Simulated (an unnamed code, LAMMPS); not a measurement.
# Molecular dynamics of Li+ triflate in gamma-butyrolactone and sulfolane and fluoroethylene carbonate at 410 K (233 atoms), part 3 of 3

Aim: follow Li+ triflate in gamma-butyrolactone and sulfolane and fluoroethylene carbonate at 410 K (233 atoms) for a short time with forces from DFT, then look at structure and electrons in the last frame.

unnamed code; Kohn-Sham DFT, PBE+D3(BJ), PAW (set soft_2), plane waves.

The cell: 45 O, 9 S, 65 C, 101 H, 11 F and 2 Li. The network of contacts between molecules at the start is that of the classical potential that made the cell. The density was typed from a rule of thumb and may lie off the real one at this temperature. Only the Γ point is sampled, in a cell whose shortest periodic width is 14 Å.

So far. Step 4 (Dynamics at 410 K): Over the second half of 30 fs the temperature averages 440 K, rising from about 426 to 457 K (means over the first and last quarter of that half). The conserved energy stays within 0.14 meV/atom, peak to peak. From first frame to last H has the largest mean square displacement, 0.11 Å² at the end; the farthest move is 0.74 Å. The run spans 0.03 ps, too short for its means to be equilibrium values.

## (6) Single point at the last frame

The last frame is solved again with fuller output, to read the electronic structure of a thermally displaced geometry.

Input file input.yaml:

```yaml
crystal:
  lattice:
    - [14.10825, 0.0, 0.0]
    - [0.0, 14.10825, 0.0]
    - [0.0, 0.0, 14.10825]
  atoms:
    - { symbol: O, position: [0.81104, 0.20645, 0.83384] }
    - { symbol: S, position: [0.86657, 0.29372, 0.84135] }
    - { symbol: O, position: [0.97124, 0.27964, 0.83636] }
    - { symbol: C, position: [0.8332, 0.38078, 0.74909] }
    - { symbol: C, position: [0.78117, 0.45831, 0.80541] }
    - { symbol: C, position: [0.81919, 0.46689, 0.90721] }
    - { symbol: C, position: [0.83367, 0.37041, 0.94629] }
    - { symbol: H, position: [0.9016, 0.40779, 0.72176] }
    - { symbol: H, position: [0.7868, 0.34693, 0.70209] }
    - { symbol: H, position: [0.78937, 0.52779, 0.77351] }
    - { symbol: H, position: [0.70054, 0.44495, 0.81024] }
    - { symbol: H, position: [0.88843, 0.50503, 0.91169] }
    - { symbol: H, position: [0.76687, 0.50937, 0.95052] }
    - { symbol: H, position: [0.89473, 0.3615, 0.99016] }
    - { symbol: H, position: [0.77, 0.33226, 0.97638] }
    - { symbol: O, position: [0.07598, 0.0925, 0.42751] }
    - { symbol: S, position: [0.10154, 0.04262, 0.51317] }
    - { symbol: O, position: [0.16273, 0.96215, 0.49559] }
    - { symbol: C, position: [0.15191, 0.1245, 0.60932] }
    - { symbol: C, position: [0.08503, 0.09566, 0.69075] }
    - { symbol: C, position: [0.98405, 0.08544, 0.65034] }
    - { symbol: C, position: [0.99315, 0.0091, 0.57299] }
    - { symbol: H, position: [0.22553, 0.10753, 0.62689] }
    - { symbol: H, position: [0.14777, 0.2025, 0.59185] }
    - { symbol: H, position: [0.10486, 0.02628, 0.71869] }
    - { symbol: H, position: [0.08127, 0.14873, 0.74744] }
    - { symbol: H, position: [0.93457, 0.05998, 0.70284] }
    - { symbol: H, position: [0.95635, 0.15189, 0.61077] }
    - { symbol: H, position: [0.99012, 0.9404, 0.60694] }
    - { symbol: H, position: [0.93746, 0.02002, 0.52239] }
    - { symbol: O, position: [0.50548, 0.87692, 0.35219] }
    - { symbol: S, position: [0.53571, 0.80096, 0.41049] }
    [... 195 atom lines left out ...]
    - { symbol: C, position: [0.17555, 0.0428, 0.04277] }
    - { symbol: F, position: [0.11078, 0.11804, 0.04591] }
    - { symbol: F, position: [0.15819, 0.99385, 0.96294] }
    - { symbol: F, position: [0.26637, 0.07838, 0.02409] }
    - { symbol: Li, position: [0.0486, 0.09672, 0.26971] }
    - { symbol: Li, position: [0.72947, 0.63926, 0.3339] }
kpoints:
  mp_grid: { grid: [1, 1, 1] }
hamiltonian:
  xc: pbe
  dispersion: d3bj
scf:
  occupations: { method: fixed }
output:
  forces: true
  stress: true
  populations: true
  dos:
    method: { smearing: { sigma: 0.1 } }
    de: 0.1
    projected: { site_lists: { C: [C], F: [F], H: [H], Li: [Li], O: [O] } }
  eigenvalues: true
  write_density: true
  write_potential: true
  volumetric_format: npy
```

Command:

```console
$ dft run input.yaml --threads 4 --pin off --max-ram 8192MiB --backend cpu --events-out ev --progress --plain --runs-dir out
```

Numbers of over 12 decimals in the logs are rounded to 6 here.

Output:

```text
[...]
Crystal: 233 atoms, lattice volume = 2808.144 Å³
Basis set: ecut = 420 eV, 54891 PW (Γ), exchange–correlation on 192×192×192 points (8 copies of the dense FFT grid, shifted against one another)
Bands: 617, of which v1, the nominal top of the filled ones, is band 384 counted from 1 (383 counted from 0)
Symmetry: 1 space group operations
[...]
k-points: 1
[...]
SCF iter   1: F=—  HF=-60856.301505 eV  |F-HF|=—  |Δ(HF+E_count)|=         —  Δρ=6.44e-3  dr2=1.33e0  ethr=1.77e-3  ⟨swp⟩=4.0  Hψ=2303  notcnv=0  defer=227
[...]
SCF iter  11: F=-60855.953500 eV  HF=-60855.953500 eV  |F-HF|=5.71e-8  |Δ(HF+E_count)|=   1.66e-7  Δρ=1.28e-6  dr2=5.54e-8  ethr=1.30e-11  ⟨swp⟩=20.0  Hψ=6207  notcnv=0
SCF 1 converged in 11 iterations: F = -60855.953500 eV  dr2 = 5.54e-8
[...]
WARN: The input density's exchange-correlation potential varies sharply where the density is thin. Do not read a vacuum level from v_tot or v_xc, or from such a field of the output density. On a cell that repeats whose density bears no net charge and no dipole along the vacuum's axis use v_es (v_loc + v_h of the components); [...]
SCF converged after 11 iterations
Free energy (F): -60855.953500 eV
[...]
Internal energy: -60855.953500 eV  (E = F + TS)
E sigma→0 (E₀):  -60855.953500 eV
Fermi energy:    -0.845800 eV
[...]
--- Forces (eV/Å), atoms counted from 1 ---
  atom   1  O     -0.45057897     0.21829593     0.20854516
  atom   2  S      1.46200572     0.15894439    -0.55796009
  atom   3  O     -1.13012849     0.38414575     0.30635228
  atom   4  C      0.87649452     1.14932422     2.27168330
  atom   5  C     -1.40266345    -0.04022984     0.28969061
  atom   6  C     -0.06468086     1.06246636     0.38854176
  atom   7  C     -0.97150095    -2.15216601    -0.36006528
  atom   8  H     -0.49098092    -0.36863123    -0.22941732
  atom   9  H     -0.57429458    -0.77274889    -1.39193873
  atom  10  H      0.00595044     0.17620129    -0.56863563
  atom  11  H      1.56250690     0.00915235    -0.26543505
  atom  12  H     -0.51579890    -0.21214819    -0.30686512
  atom  13  H      0.61829268    -0.53044102    -0.38923303
  atom  14  H      0.54690833     0.01663075     0.87145905
[...]
atom 232  Li    -0.10926412     0.21376048     0.23920620
  atom 233  Li     0.02389402     0.48208800     0.18860081
  max |Σ_I F_I| component: 1.40e-4 eV/Å
--- Stress (GPa, compression-positive) ---
       -1.265067      -0.162066      -0.259941
       -0.162067      -0.781840      -0.207455
       -0.259941      -0.207455       0.518107
  P = ⅓ Tr σ = -0.5096 GPa (-5.096 kbar)
--- Band table (eV) ---
[...]
--- Löwdin populations: 233 sites ---
  site symbol       q [e]
     0      O      6.7414
     1      S      4.0187
     2      O      6.7639
[...]
232     Li      2.2510
  spilling = 0.015037 (of n_electrons = 768.000000)
```

Wall time 76 s (4 threads of Arm Neoverse V2, shared host); peak memory 4.5 GiB; 4.9 min of CPU time.

The program notes that the exchange-correlation potential is rough where the density is thin.

Numbers from this run:

```
free energy                                      : -60855.9535 eV
free energy per atom                             : -261.1843 eV/atom
SCF cycles                                       : 11
pressure                                         : -0.5096 GPa
r.m.s. force component                           : 1.021 eV/Å
longest force                                    : 4.264 eV/Å
Fermi energy                                     : -0.8458 eV
gap (highest filled to lowest empty level) : 4.194 eV
spilling of the projection                       : 0.01504
```

Neighbours are counted within 1.34 Å (H-C), 1.85 Å (C-C), 1.73 Å (C-O), 1.62 Å (C-F), 2.21 Å (C-S), 1.93 Å (O-S), 2.58 Å (O-Li), the cutoffs taken from the dynamics.

Length of the force by element and coordination:

```
element  coordination  atoms  mean length of the force (eV/Å)  spread  least   most
      C           all     65                             2.14   0.854  0.499   4.26
      C             3     10                             2.49    1.04  0.499   4.21
      C             4     55                             2.08   0.798  0.596   4.26
      F           all     11                             1.01   0.415  0.439   1.75
      H           all    101                             1.06   0.602  0.227   2.88
     Li           all      2                            0.429  0.0897  0.339  0.518
     Li             4      1                            0.339       0  0.339  0.339
     Li             5      1                            0.518       0  0.518  0.518
      O           all     45                             1.69   0.780  0.295   3.38
      O             1     21                             1.67   0.772  0.542   3.26
      O             2     24                             1.70   0.787  0.295   3.38
      S           all      9                             2.43    1.06  0.970   4.20
```

Löwdin charges by element and coordination (they lack the spilled electrons, 0.050 e an atom on average):

```
element  coordination  atoms  mean charge (e)  spread   least    most
      C           all     65          -0.0603   0.392  -0.459   0.724
      C             3     10            0.644  0.0679   0.562   0.724
      C             4     55           -0.188   0.273  -0.459   0.628
      F           all     11           -0.253  0.0287  -0.295  -0.214
      H           all    101            0.210  0.0216   0.159   0.249
     Li           all      2            0.756  0.0067   0.749   0.762
     Li             4      1            0.762       0   0.762   0.762
     Li             5      1            0.749       0   0.749   0.749
      O           all     45           -0.512   0.220  -0.833  -0.240
      O             1     21           -0.618   0.179  -0.769  -0.346
      O             2     24           -0.419   0.211  -0.833  -0.240
      S           all      9             2.06   0.130    1.96    2.32
```

Density of states as counts of states in windows of 1 eV (from the Fermi level), total and the larger projections:

```
from (eV)  to (eV)  total   O p   C p   H s   F p  C s
      -14      -13   18.4   1.7   2.7   2.6   0.3  9.5
      -13      -12   16.7   0.3   1.8   3.2   0.6  8.9
      -12      -11   25.9   2.7   4.2   3.7   0.9  9.6
      -11      -10   10.9   2.7   2.4   1.3   0.5  2.6
      -10       -9   17.8   4.6   5.4   1.2   1.6  2.4
       -9       -8   39.0   3.5  10.7   6.8   4.3  7.4
       -8       -7   36.9   8.0  11.1   2.9   7.1  2.5
       -7       -6   49.4  11.3  23.1   7.6   0.7  1.0
       -6       -5   62.3  21.1  18.2   6.6   6.1  1.2
       -5       -4   89.4  25.3  28.4  10.2  13.4  0.9
       -4       -3   58.1  14.3  19.8   7.6  13.9  0.6
       -3       -2   85.5  26.4  35.7  13.1   7.2  0.7
       -2       -1   79.5  54.6  12.6   7.3   1.7  0.4
       -1        0   45.6  31.4   9.1   2.5   0.5  0.6
        0        1    2.5   2.4   0.0   0.0   0.0  0.0
        1        4    0.0   0.0   0.0   0.0   0.0  0.0
        4        5   13.0   4.2   6.3   1.2   0.0  0.4
```

With fixed occupations the program's Fermi level is the highest filled level; weight inside the gap is the broadening of levels at its edges.

Between -26 and -14 eV lie 122 more states.

Not all projections were asked for or kept, so they needn't add up to the total.

The levels nearest the highest filled one (over half full), pooled over k-points and spins:

```
level less the highest filled one (eV)  occupation
                                -0.296           2
                                -0.268           2
                                -0.239           2
                                -0.217           2
                               -0.0171           2
                                     0           2
                                  4.19           0
                                  4.50           0
                                  4.65           0
                                  4.72           0
                                  4.77           0
                                  4.82           0
```

Valence density in the ac plane at fractional y = 0.088, with atoms of O and C and S and H and F and Li within 0.2 Å of it. It is the smooth field of the valence electrons, not physical close to the nuclei.

Ten steps, logarithmic in the rise over the least value, from '0' (-0.01 × 1e0 e/Å³) to '9' (8.27 × 1e0 e/Å³), each cell a mean:
```
00011222124431000000000000001356655676421
10000000000100000011210000002355432233332
10000000000000012234542000001233211112443
00000000000001245556642000000000000001221
00011100000001245666642000000000000000000
11234310000000123455542211222100000001111
34566531000000001123444444555310000012444
66666543221100000011245546676420000013566
65445555554100000001245555544210000002456
43334555543100000001367764211000000001245
22345554211000000001368853100011100000122
12455542101122210000235431001233210000111
24677531101355421000011100012454321000000
25898631001356542111000000124565432210000
13566320002356664322100000123454455431100
11222100013566665544310000011223466654321
14640100012444334455421000000012355667763
16861201000111111222210000000001123468864
02322211001110000000000000000000001234532
00011111011110000000000000000000000001100
00011111111110000000000000000011000000000
00135543323431000000000000012343211111000
00258865457973100000000000013566544565310
10246654458984100000000000012456666898520
```
Columns run along a (14.1 Å), rows up along c (14.1 Å). Atoms in or near the plane, at fractional coordinates: O at (0.08, 0.43), C at (0.09, 0.69), C at (0.98, 0.65), S at (0.57, 0.66), C at (0.45, 0.80), H at (0.38, 0.82), H at (0.49, 0.87), O at (0.88, 0.00), C at (0.78, 0.00), C at (0.33, 0.37), H at (0.47, 0.30), H at (0.27, 0.33), F at (0.27, 0.02), Li at (0.05, 0.27).

Electrostatic potential energy in the ac plane at fractional y = 0.088, with atoms of O and C and S and H and F and Li within 0.2 Å of it. With pseudopotentials it is smooth inside the atoms' cores, unlike the true potential.

Ten even steps from '0' (-40 eV) to '9' (6 eV), each cell a mean:
```
99999999998899999999999999999862126435899
99999999999999999999899999999877788888889
99999999999999999997269999999999999999757
99999999999999854632479999999999999999988
99999999999999965300289999999999999999999
99888999999999998754688889999999999999999
88522589999999999988876446777999999998678
15300488988999999999860000445899999999730
15766535746999999999861001688999999999830
78887524778999999999961147899999999999986
88754568999999999999951169999999999999999
98632368999999999999998899999988999999999
98512578999977899999999999998767899999999
98100699999875678999999999998403789999999
99756999999840027889999999998766766789999
99889999997342146577899999999988741158899
85458999997478887772499999999999850033369
74247999999999999998899999999999987851159
98789999999999999999999999999999999998899
99999999999999999999999999999999999999999
99999999999999999999999999999999999999999
99997677788999999999999999999989999999999
99962134562149999999999999999855668657999
99986565661018999999999999999850004000799
```
Columns run along a (14.1 Å; values clipped at the 3rd and 97th percentile), rows up along c (14.1 Å). Atoms in or near the plane, at fractional coordinates: O at (0.08, 0.43), C at (0.09, 0.69), C at (0.98, 0.65), S at (0.57, 0.66), C at (0.45, 0.80), H at (0.38, 0.82), H at (0.49, 0.87), O at (0.88, 0.00), C at (0.78, 0.00), C at (0.33, 0.37), H at (0.47, 0.30), H at (0.27, 0.33), F at (0.27, 0.02), Li at (0.05, 0.27).

Mean Löwdin charges: C -0.06, F -0.25, H +0.21, Li +0.76, O -0.51, S +2.06 e (they miss 1.5 % of the electrons, so they add up to more than the cell's charge). The largest share in the top eV of filled states is O p (72 % of the projected weight), and in the lowest eV of empty states C p (50 % of the projected weight).

Local excerpt of 9 atoms (numbers count through the whole input) about C36, which bears the longest force; x, y, z are measured from there.

```
atom      x      y      z  distance (Å)  bonds  Löwdin charge (e)     Fx     Fy  Fz (eV/Å)
 C36   0.00   0.00   0.00          0.00      4              -0.29   2.66  -3.16      -1.06
 H43  -0.76   0.63   0.33          1.04      1               0.23  -1.36   1.53       0.39
 H42  -0.09  -0.99   0.53          1.12      1               0.20  -0.73   0.65      -0.41
 C35   1.47   0.33   0.36          1.55      4              -0.25   0.55  -0.19       2.70
 C37   0.10  -0.30  -1.52          1.55      4              -0.42   3.74  -0.89       1.00
 H40   2.07  -0.61   0.29          2.17      1               0.18  -0.30   0.63      -0.12
 H41   1.62   0.67   1.45          2.27      1               0.17  -0.55  -0.55      -1.04
 H45  -0.61  -0.03  -2.20          2.29      1               0.22  -2.39   0.83      -1.36
 H44   0.52  -1.34  -1.82          2.32      1               0.21  -0.75   1.46       0.84
```

The column of bonds counts only the pairs H-C within 1.34 Å, C-C within 1.85 Å, C-O within 1.73 Å, C-F within 1.62 Å, C-S within 2.21 Å, O-S within 1.93 Å, O-Li within 2.58 Å; other neighbours, such as metal atoms beside each other in a compound, aren't counted, and periodic images can show an atom twice.

## (7) Outcome

```json
{
 "mean temperature, second half": "439.9 K",
 "temperature swing, second half": "18.65 K",
 "slope of the conserved energy against time, by least squares": "-0.1012 meV/atom/ps",
 "free energy per atom": "-261.1843 eV/atom",
 "pressure": "-0.5096 GPa",
 "r.m.s. force component": "1.021 eV/Å",
 "gap (highest filled to lowest empty level)": "4.194 eV",
 "wall time of the 3 DFT runs": "29 min"
}
```

In words: Over the second half of 30 fs the temperature averages 440 K, rising from about 426 to 457 K (means over the first and last quarter of that half). The conserved energy stays within 0.14 meV/atom, peak to peak. The run spans 0.03 ps, too short for its means to be equilibrium values. With the cutoffs above, 85 % of C atoms have 4, all F atoms have 1, all H atoms have 1 and 50 % of Li atoms have 4 and as many 5 bonded neighbours. Between filled and empty levels lie 4.19 eV (at Γ alone); a semilocal functional tends to put such gaps too low. In a disordered cell it changes from sample to sample and from frame to frame.

Caveats: The network of contacts between molecules at the start is that of the classical potential that made the cell; DFT moved the atoms only locally, and no bond changed. The pressure of a single frame lacks the kinetic term, about 0.50 GPa here.

[Logs are printed without paths, hosts, clocks, repeated set-up lines and the standing remarks that a program may print on its own settings, such as how far it seeks lower states.]

[Hosts, paths, dates, database ids (printed as entryN), source tags and the programs' standing remarks are cut or masked in the printed files.]
